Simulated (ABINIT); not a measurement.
# BaTiO3 (P4mm): modes at Γ and the response to a field

Aim: the zone-centre modes of BaTiO3 (P4mm).

Calculated with ABINIT 10.8.3; DFT LDA, scalar-relativistic, plane waves, PseudoDojo norm-conserving pseudopotentials.

The database entry behind the starting cell differs from later determinations by our own check (c/a about 0.6 % short), so it need not match the best structure at ambient conditions.

**1. Set-up**

Symmetry: P4mm, No. 99, tetragonal system. Conventional cell: a = 4.000 Å, b = 4.000 Å, c = 4.018 Å, α = 90.00°, β = 90.00°, γ = 90.00°. Nearest to Ba lie 12 O at 2.79 to 2.88 Å. Nearest to Ti lie 6 O at 1.89 to 2.13 Å. Nearest to O lie 2 Ti at 1.89 to 2.13 Å and 4 Ba at 2.83 Å. Nearest to O lie 2 Ti at 2.00 Å and 4 Ba at 2.79 to 2.88 Å. Farther neighbours and most contacts between anions are not listed.

**2. A probe with smearing**

A first run with smearing and empty bands tells whether the crystal has a gap, which decides between fixed occupations and smearing later on.

Input file probe.abi:

```
# ground state
tolvrs 1.0d-08
prtden 1
prtwf 1

# basis, mesh and filling
ecut 38.0
ngkpt 4 4 4
nshiftk 1
shiftk 0.0 0.0 0.0
istwfk *1
occopt 7
tsmear 0.005
nband 29
nstep 100
diemac 9.0
prtebands 0
prtgsr 0
useylm 1

# cell and atoms
acell 3*1.0 Angstrom
rprim 
    3.9998 0.0 0.0
    0.0 3.9998 0.0
    0.0 0.0 4.018
ntypat 3
znucl 56 22 8
natom 5
typat 1 2 3 3 3
xred 
    0.0 0.0 0.0
    0.5 0.5 0.4900000000
    0.5 0.5 0.0190000000
    0.5 0.0 0.5170000000
    0.0 0.5 0.5170000000
pp_dirpath "./pseudo"
pseudos "Ba.upf, Ti.upf, O.upf"
```

Command:

```sh
$ OMP_NUM_THREADS=1 mpirun -n 16 abinit probe.abi > probe.log
```

Numbers of over 12 decimals in the logs are rounded to 6 here.

probe.abo, the main output file:

```text
[banners, grids, parts of the stress and lines that vanish by symmetry left out]
- input  file    -> probe.abi
- output file    -> probe.abo
- root for input  files -> probei
[...]
Symmetries : space group P4 m m (# 99); Bravais tP (primitive tetrag.)
[...]
mpw =        4929          nfft =       91125          nkpt =          18
[...]
== DATASET  1 ==================================================================
[...]
-    --> not optimal distribution: autoparal keyword recommended in input file <--
[...]
cutoff_energies: {ecut:  38.0, pawecutdg:  -1.0, }
[...]
ETOT  1  -136.75641719400    -1.368E+02 1.148E-01 1.939E+03
 ETOT  2  -125.07707754770     1.168E+01 9.167E-02 4.381E+04
 ETOT  3  -137.30288679134    -1.223E+01 3.630E-02 5.986E+02
 ETOT  4  -137.31982501415    -1.694E-02 3.012E-02 3.575E+02
 ETOT  5  -137.37533454268    -5.551E-02 1.590E-02 9.890E+01
[...]
ETOT 13  -137.39553117375    -2.667E-10 3.255E-04 1.310E-08
 ETOT 14  -137.39553117375    -1.648E-12 3.286E-04 8.269E-11
 At SCF step   14       vres2   =  8.27E-11 < tolvrs=  1.00E-08 =>converged.
[...]
sigma(1 1)=  3.02014896E-04  sigma(3 2)=  0.00000000E+00
  sigma(2 2)=  3.02014896E-04  sigma(3 1)=  0.00000000E+00
  sigma(3 3)=  2.69294573E-04  sigma(2 1)=  0.00000000E+00
[...]
convergence: {deltae: -1.648E-12, res2:  8.269E-11, residm:  3.286E-04, diffor: null, }
etotal    :  -1.37395531E+02
[...]
sigma(1 1)=  3.02014896E-04  sigma(3 2)=  0.00000000E+00
  sigma(2 2)=  3.02014896E-04  sigma(3 1)=  0.00000000E+00
  sigma(3 3)=  2.69294573E-04  sigma(2 1)=  0.00000000E+00
[...]
- sigma(1 1)=  8.88558500E+00  sigma(3 2)=  0.00000000E+00
- sigma(2 2)=  8.88558500E+00  sigma(3 1)=  0.00000000E+00
- sigma(3 3)=  7.92291988E+00  sigma(2 1)=  0.00000000E+00
[...]
fcart     -0.0000000000E+00 -0.0000000000E+00  2.1415556918E-04
           strten      3.0201489551E-04  3.0201489551E-04  2.6929457325E-04
================================================================================

[key lines of the parts left out:]
pressure_GPa:  -8.5647E+00
```

The job ended after 20 s (16 MPI ranks of Arm Neoverse V1, shared host; 5.2 min of CPU time).

This step gave:

```
volume per atom   : 12.86 Å³
pressure          : -8.565 GPa
gap on the k-mesh : 1.734 eV
```

A gap of 1.7 eV opens on this mesh, so the crystal is taken as an insulator; the printed pressure holds the stress of the finite basis too.

**3. Relaxation**

The harmonic expansion needs vanishing forces, and a free crystal bears no stress, so cell and atoms are brought to rest. Stress is more sensitive to the basis than forces are: the last 3 Ha under the cutoff are smoothed with ecutsm, and the cutoff is raised above that of the later runs.

Input file relax.abi:

```
# relaxation
ionmov 2
optcell 2
dilatmx 1.08
ntime 40
tolmxf 1.0d-05
tolvrs 1.0d-14
prtwf 0
prtden 0
chksymtnons 0

# basis, mesh and filling
ecut 47.0
ecutsm 3.0
ngkpt 6 6 6
nshiftk 1
shiftk 0.0 0.0 0.0
istwfk *1
occopt 1
nband 20
nstep 100
diemac 9.0
prtebands 0
prtgsr 0
useylm 1

# cell and atoms
acell 3*1.0 Angstrom
rprim 
    3.9998 0.0 0.0
    0.0 3.9998 0.0
    0.0 0.0 4.018
ntypat 3
znucl 56 22 8
natom 5
typat 1 2 3 3 3
xred 
    0.0 0.0 0.0
    0.5 0.5 0.4900000000
    0.5 0.5 0.0190000000
    0.5 0.0 0.5170000000
    0.0 0.5 0.5170000000
pp_dirpath "./pseudo"
pseudos "Ba.upf, Ti.upf, O.upf"
```

Command:

```sh
$ OMP_NUM_THREADS=1 mpirun -n 16 abinit relax.abi > relax.log
```

relax.abo, the main output file:

```text
[banners, grids, parts of the stress and lines that vanish by symmetry left out]
- input  file    -> relax.abi
- output file    -> relax.abo
- root for input  files -> relaxi
[...]
Symmetries : space group P4 m m (# 99); Bravais tP (primitive tetrag.)
[...]
mpw =        8434          nfft =      157464          nkpt =          40
[...]
== DATASET  1 ==================================================================
[...]
-    --> not optimal distribution: autoparal keyword recommended in input file <--
[...]
cutoff_energies: {ecut:  47.0, pawecutdg:  -1.0, }
[...]
ETOT  1  -136.77922283583    -1.368E+02 2.433E-01 2.367E+03
 ETOT  2  -134.09014179773     2.689E+00 1.069E-01 2.174E+04
 ETOT  3  -137.33370996826    -3.244E+00 5.494E-02 3.282E+02
 ETOT  4  -137.35160246843    -1.789E-02 6.145E-02 2.836E+02
 ETOT  5  -137.39156443938    -3.996E-02 3.323E-03 3.476E+01
[...]
At SCF step   40       vres2   =  9.70E-15 < tolvrs=  1.00E-14 =>converged.
[...]
sigma(1 1)=  2.88770335E-04  sigma(3 2)=  0.00000000E+00
  sigma(2 2)=  2.88770335E-04  sigma(3 1)=  0.00000000E+00
  sigma(3 3)=  2.57629186E-04  sigma(2 1)=  0.00000000E+00
[...]
convergence: {deltae:  1.052E-12, res2:  9.696E-15, residm:  2.171E-16, diffor: null, }
etotal    :  -1.37396265E+02
[...]
ETOT  1  -137.35971225177    -1.374E+02 1.519E+04 5.788E+02
[...]
At SCF step   33       vres2   =  3.43E-15 < tolvrs=  1.00E-14 =>converged.
[...]
sigma(1 1)=  1.45409438E-04  sigma(3 2)=  0.00000000E+00
  sigma(2 2)=  1.45409438E-04  sigma(3 1)=  0.00000000E+00
  sigma(3 3)=  1.10040179E-04  sigma(2 1)=  0.00000000E+00
[...]
convergence: {deltae:  2.274E-13, res2:  3.433E-15, residm:  2.777E-20, diffor: null, }
etotal    :  -1.37398585E+02
[...]
ETOT  1  -137.36873291442    -1.374E+02 2.126E+01 4.683E+02
[...]
At SCF step   29       vres2   =  2.02E-15 < tolvrs=  1.00E-14 =>converged.
[...]
sigma(1 1)= -1.68929110E-06  sigma(3 2)=  0.00000000E+00
  sigma(2 2)= -1.68929110E-06  sigma(3 1)=  0.00000000E+00
  sigma(3 3)= -3.21987555E-05  sigma(2 1)=  0.00000000E+00
[...]
convergence: {deltae: -8.527E-12, res2:  2.016E-15, residm:  8.681E-17, diffor: null, }
etotal    :  -1.37399224E+02
[...]
ETOT  1  -137.39912833116    -1.374E+02 2.633E-07 1.705E+00
[...]
At SCF step   27       vres2   =  1.82E-15 < tolvrs=  1.00E-14 =>converged.
[...]
sigma(1 1)=  5.58563244E-06  sigma(3 2)=  0.00000000E+00
  sigma(2 2)=  5.58563244E-06  sigma(3 1)=  0.00000000E+00
  sigma(3 3)= -1.81668991E-05  sigma(2 1)=  0.00000000E+00
[...]
convergence: {deltae:  5.855E-12, res2:  1.824E-15, residm:  1.326E-17, diffor: null, }
etotal    :  -1.37399237E+02
[...]
ETOT  1  -137.39902281812    -1.374E+02 1.432E-06 3.696E+00
[...]
sigma(1 1)=  7.26998770E-06  sigma(3 2)=  0.00000000E+00
  sigma(2 2)=  7.26998770E-06  sigma(3 1)=  0.00000000E+00
[...]
convergence: {deltae: -2.387E-12, res2:  2.926E-15, residm:  3.955E-18, diffor: null, }
etotal    :  -1.37399252E+02
[...]
ETOT  1  -137.39906733057    -1.374E+02 4.476E-02 3.190E+00
[...]
convergence: {deltae:  5.599E-12, res2:  8.887E-15, residm:  1.784E-16, diffor: null, }
etotal    :  -1.37399258E+02
[...]
ETOT  1  -137.39913559993    -1.374E+02 2.724E-07 2.027E+00
[...]
convergence: {deltae:  3.979E-13, res2:  9.735E-15, residm:  8.706E-16, diffor: null, }
etotal    :  -1.37399260E+02
[...]
ETOT  1  -137.39914967526    -1.374E+02 1.317E-05 1.742E+00
[...]
convergence: {deltae: -3.411E-12, res2:  5.999E-15, residm:  1.248E-16, diffor: null, }
etotal    :  -1.37399262E+02
[...]
ETOT  1  -137.39917849947    -1.374E+02 1.891E-07 1.243E+00
[...]
convergence: {deltae: -5.883E-12, res2:  3.767E-15, residm:  2.471E-17, diffor: null, }
etotal    :  -1.37399262E+02
[...]
ETOT  1  -137.39924994067    -1.374E+02 4.645E-08 1.727E-01
[...]
convergence: {deltae: -4.974E-12, res2:  4.401E-15, residm:  4.818E-19, diffor: null, }
etotal    :  -1.37399263E+02
[...]
convergence: {deltae: -1.592E-12, res2:  1.858E-15, residm:  1.578E-18, diffor: null, }
etotal    :  -1.37399263E+02
[...]
convergence: {deltae:  5.684E-12, res2:  6.005E-15, residm:  8.409E-19, diffor: null, }
etotal    :  -1.37399263E+02
[...]
convergence: {deltae:  2.501E-12, res2:  1.801E-15, residm:  9.593E-19, diffor: null, }
etotal    :  -1.37399263E+02
[...]
convergence: {deltae:  2.302E-12, res2:  4.977E-15, residm:  1.067E-18, diffor: null, }
etotal    :  -1.37399263E+02
[...]
ETOT  1  -137.39926257798    -1.374E+02 1.477E-07 2.803E-03
[...]
convergence: {deltae:  2.814E-12, res2:  9.748E-15, residm:  5.104E-18, diffor: null, }
etotal    :  -1.37399263E+02
[...]
ETOT  1  -137.39926272871    -1.374E+02 5.260E-10 9.040E-04
[...]
convergence: {deltae: -2.217E-12, res2:  3.789E-15, residm:  1.143E-18, diffor: null, }
etotal    :  -1.37399263E+02
[...]
ETOT  1  -137.39926249543    -1.374E+02 1.257E-08 2.950E-03
[...]
convergence: {deltae: -5.684E-12, res2:  9.026E-15, residm:  9.221E-18, diffor: null, }
etotal    :  -1.37399263E+02
[...]
ETOT  1  -137.39926206615    -1.374E+02 6.471E-09 6.987E-03
[...]
convergence: {deltae:  1.052E-12, res2:  6.705E-15, residm:  1.563E-19, diffor: null, }
etotal    :  -1.37399263E+02
[...]
ETOT  1  -137.39926218014    -1.374E+02 5.112E-09 6.850E-03
[...]
At SCF step   19       vres2   =  3.05E-15 < tolvrs=  1.00E-14 =>converged.
[...]
sigma(2 2)= -2.28719269E-07  sigma(3 1)=  0.00000000E+00
  sigma(3 3)= -1.65194311E-07  sigma(2 1)=  0.00000000E+00
[...]
convergence: {deltae: -2.075E-12, res2:  3.050E-15, residm:  1.446E-19, diffor: null, }
etotal    :  -1.37399263E+02
[...]
ETOT  1  -137.39926275015    -1.374E+02 3.504E-10 1.173E-03
[...]
ETOT 18  -137.39926283108     9.067E-12 1.261E-17 1.126E-14
 ETOT 19  -137.39926283108    -1.563E-12 7.727E-18 4.686E-15
 At SCF step   19       vres2   =  4.69E-15 < tolvrs=  1.00E-14 =>converged.
[...]
sigma(1 1)= -5.48688142E-08  sigma(3 2)=  0.00000000E+00
  sigma(2 2)= -5.48688142E-08  sigma(3 1)=  0.00000000E+00
  sigma(3 3)= -3.78943259E-08  sigma(2 1)=  0.00000000E+00
[...]
convergence: {deltae: -1.563E-12, res2:  4.686E-15, residm:  7.727E-18, diffor: null, }
etotal    :  -1.37399263E+02
[...]
At Broyd/MD step  20, gradients are converged :
[...]
sigma(1 1)= -5.48688142E-08  sigma(3 2)=  0.00000000E+00
  sigma(2 2)= -5.48688142E-08  sigma(3 1)=  0.00000000E+00
  sigma(3 3)= -3.78943259E-08  sigma(2 1)=  0.00000000E+00
[...]
- sigma(1 1)= -1.61429625E-03  sigma(3 2)=  0.00000000E+00
- sigma(2 2)= -1.61429625E-03  sigma(3 1)=  0.00000000E+00
- sigma(3 3)= -1.11488956E-03  sigma(2 1)=  0.00000000E+00
[...]
fcart     -0.0000000000E+00 -0.0000000000E+00  9.4109608102E-07
           strten     -5.4868814173E-08 -5.4868814173E-08 -3.7894325936E-08
================================================================================

[key lines of the parts left out:]
pressure_GPa:   1.4478E-03
Total energy (etotal) [Ha]= -1.37399262831080E+02
```

Wall time 14 min (16 MPI ranks); 3.8 h of CPU time.

Step by step:

```
step  energy less that of the first step (eV)  largest force (eV/Å)  volume (Å³)
   1                                   0.0000                0.4226        64.28
   2                                  -0.0631                0.2233        62.68
   3                                  -0.0805                0.0507        61.28
   4                                  -0.0809                0.0469        61.37
   5                                  -0.0813                0.0455        61.44
   6                                  -0.0814                0.0380        61.43
   7                                  -0.0815                0.0250        61.41
   8                                  -0.0815                0.0179        61.40
   9                                  -0.0816                0.0094        61.41
  10                                  -0.0816                0.0054        61.42
  11                                  -0.0816                0.0043        61.43
  12                                  -0.0816                0.0034        61.43
  13                                  -0.0816                0.0019        61.43
  14                                  -0.0816                0.0018        61.43
  15                                  -0.0816                0.0018        61.43
  16                                  -0.0816                0.0017        61.43
  17                                  -0.0816                0.0013        61.43
  18                                  -0.0816                0.0007        61.43
  19                                  -0.0816                0.0003        61.43
  20                                  -0.0816                0.0001        61.43
```

```
conventional cell, symmetrised  before  after  change
                         a (Å)   4.000  3.930  -1.8 %
                         b (Å)   4.000  3.930  -1.8 %
                         c (Å)   4.018  3.978  -1.0 %
              volume (Å³/atom)   12.86  12.29  -4.4 %
```

The atoms that moved most (Å, as changes of fractional coordinates times the final cell):

```
atom     dx     dy      dz  length
  O3  0.000  0.000   0.014   0.014
  O4  0.000  0.000  -0.007   0.007
  O5  0.000  0.000  -0.007   0.007
 Ba1  0.000  0.000   0.005   0.005
```

Final coordinates:

```xyz
5
Lattice="3.9295 0.0000 0.0000 0.0000 3.9295 0.0000 0.0000 0.0000 3.9784" Properties=species:S:1:pos:R:3 pbc="T T T"
Ba    0.0000    0.0000    0.0054
Ti    1.9648    1.9648    1.9446
O     1.9648    1.9648    0.0892
O     1.9648    0.0000    2.0498
O     0.0000    1.9648    2.0498
```

Read from the output:

* volume per atom: 12.29 Å³
* pressure: 0.001448 GPa

The volume changes by -4.4 % in this run and stands -4.4 % from the first cell.

**4. Self-consistent run for the response**

The response is built on these wavefunctions, so the potential is converged far more tightly than an energy would need. The mesh is shifted off Γ, since shifted meshes converge sums over the zone faster.

Input file gs.abi:

```
# ground state
tolvrs 1.0d-16
prtden 1
prtwf 1

# basis, mesh and filling
ecut 38.0
ngkpt 6 6 6
nshiftk 1
shiftk 0.5 0.5 0.5
istwfk *1
occopt 1
nband 20
nstep 100
diemac 9.0
prtebands 0
prtgsr 0
useylm 1

# cell and atoms
acell 3*1.0 Angstrom
rprim 
    3.929517504 0.0 0.0
    0.0 3.929517504 0.0
    0.0 0.0 3.978440465
ntypat 3
znucl 56 22 8
natom 5
typat 1 2 3 3 3
xred 
    0.0 0.0 0.0013615542
    0.5 0.5 0.4887855225
    0.5 0.5 0.0224203990
    0.5 0.0 0.5152162622
    0.0 0.5 0.5152162622
pp_dirpath "./pseudo"
pseudos "Ba.upf, Ti.upf, O.upf"
```

Command:

```sh
$ OMP_NUM_THREADS=1 mpirun -n 16 abinit gs.abi > gs.log
```

gs.abo, the main output file:

```text
[banners, grids, parts of the stress and lines that vanish by symmetry left out]
- input  file    -> gs.abi
- output file    -> gs.abo
- root for input  files -> gsi
[...]
Symmetries : space group P4 m m (# 99); Bravais tP (primitive tetrag.)
[...]
mpw =        4655          nfft =       91125          nkpt =          18
[...]
== DATASET  1 ==================================================================
[...]
-    --> not optimal distribution: autoparal keyword recommended in input file <--
[...]
cutoff_energies: {ecut:  38.0, pawecutdg:  -1.0, }
[...]
ETOT  1  -136.80228040570    -1.368E+02 2.928E-01 1.334E+03
 ETOT  2  -134.58572768385     2.217E+00 3.083E-02 1.083E+04
 ETOT  3  -137.34462400525    -2.759E+00 4.025E-02 1.837E+02
 ETOT  4  -137.36375157509    -1.913E-02 6.915E-03 1.372E+02
 ETOT  5  -137.39575810494    -3.201E-02 5.739E-04 1.528E+01
[...]
ETOT 47  -137.39889017468    -2.274E-12 1.787E-20 3.312E-16
 ETOT 48  -137.39889017469    -3.325E-12 6.549E-21 1.481E-17
 At SCF step   48       vres2   =  1.48E-17 < tolvrs=  1.00E-16 =>converged.
[...]
sigma(1 1)=  1.36664973E-05  sigma(3 2)=  0.00000000E+00
  sigma(2 2)=  1.36664973E-05  sigma(3 1)=  0.00000000E+00
  sigma(3 3)=  1.45564896E-05  sigma(2 1)=  0.00000000E+00
[...]
convergence: {deltae: -3.325E-12, res2:  1.481E-17, residm:  6.549E-21, diffor: null, }
etotal    :  -1.37398890E+02
[...]
sigma(1 1)=  1.36664973E-05  sigma(3 2)=  0.00000000E+00
  sigma(2 2)=  1.36664973E-05  sigma(3 1)=  0.00000000E+00
  sigma(3 3)=  1.45564896E-05  sigma(2 1)=  0.00000000E+00
[...]
- sigma(1 1)=  4.02082233E-01  sigma(3 2)=  0.00000000E+00
- sigma(2 2)=  4.02082233E-01  sigma(3 1)=  0.00000000E+00
- sigma(3 3)=  4.28266711E-01  sigma(2 1)=  0.00000000E+00
[...]
fcart     -0.0000000000E+00 -0.0000000000E+00  8.6095381324E-06
           strten      1.3666497336E-05  1.3666497336E-05  1.4556489642E-05
================================================================================

[key lines of the parts left out:]
pressure_GPa:  -4.1081E-01
```

It took 37 s on 16 MPI ranks; 9.7 min of CPU time.

This step gave:

```yaml
pressure: -0.4108 GPa
```

The cell stands at -0.41 GPa: the relaxation ran with a smoothed and higher cutoff and on another k mesh.

**5. Empty bands**

Empty bands on the ground state's density check that the gap assumed so far is there in this cell.

Input file gap.abi:

```
# empty bands on the ground state's density
iscf -2
getden_filepath "gso_DEN"
tolwfr 1.0d-12
nbdbuf 2
prtwf 0

# basis, mesh and filling
ecut 38.0
ngkpt 6 6 6
nshiftk 1
shiftk 0.0 0.0 0.0
istwfk *1
occopt 1
nband 24
nstep 100
diemac 9.0
prtebands 0
prtgsr 0
useylm 1

# cell and atoms
acell 3*1.0 Angstrom
rprim 
    3.929517504 0.0 0.0
    0.0 3.929517504 0.0
    0.0 0.0 3.978440465
ntypat 3
znucl 56 22 8
natom 5
typat 1 2 3 3 3
xred 
    0.0 0.0 0.0013615542
    0.5 0.5 0.4887855225
    0.5 0.5 0.0224203990
    0.5 0.0 0.5152162622
    0.0 0.5 0.5152162622
pp_dirpath "./pseudo"
pseudos "Ba.upf, Ti.upf, O.upf"
```

Command:

```sh
$ OMP_NUM_THREADS=1 mpirun -n 16 abinit gap.abi > gap.log
```

gap.abo, the main output file:

```text
[banners, grids, parts of the stress and lines that vanish by symmetry left out]
- input  file    -> gap.abi
- output file    -> gap.abo
- root for input  files -> gapi
[...]
Symmetries : space group P4 m m (# 99); Bravais tP (primitive tetrag.)
[...]
mpw =        4684          nfft =       91125          nkpt =          40
[...]
== DATASET  1 ==================================================================
[...]
-    --> not optimal distribution: autoparal keyword recommended in input file <--
[...]
cutoff_energies: {ecut:  38.0, pawecutdg:  -1.0, }
[...]
-outvars: echo values of variables after computation
            acell      1.8897261259E+00  1.8897261259E+00  1.8897261259E+00 Bohr
================================================================================
```

Wall time 20 s (16 MPI ranks).

Read from the output:

```
gap on the k-mesh : 1.834 eV
```

In this cell the gap on the mesh is 1.8 eV, indirect (smallest direct 2.1 eV), so fixed occupations hold.

[end of part 1 of 2]

[Host names and launcher messages were left out of these logs when they were recorded.]

[Logs are printed without paths, hosts, clocks, repeated set-up lines and the standing remarks that a program may print on its own settings, such as how far it seeks lower states.]

[Hosts, paths, dates, database ids (printed as entryN), source tags and the programs' standing remarks are cut or masked in the printed files.]
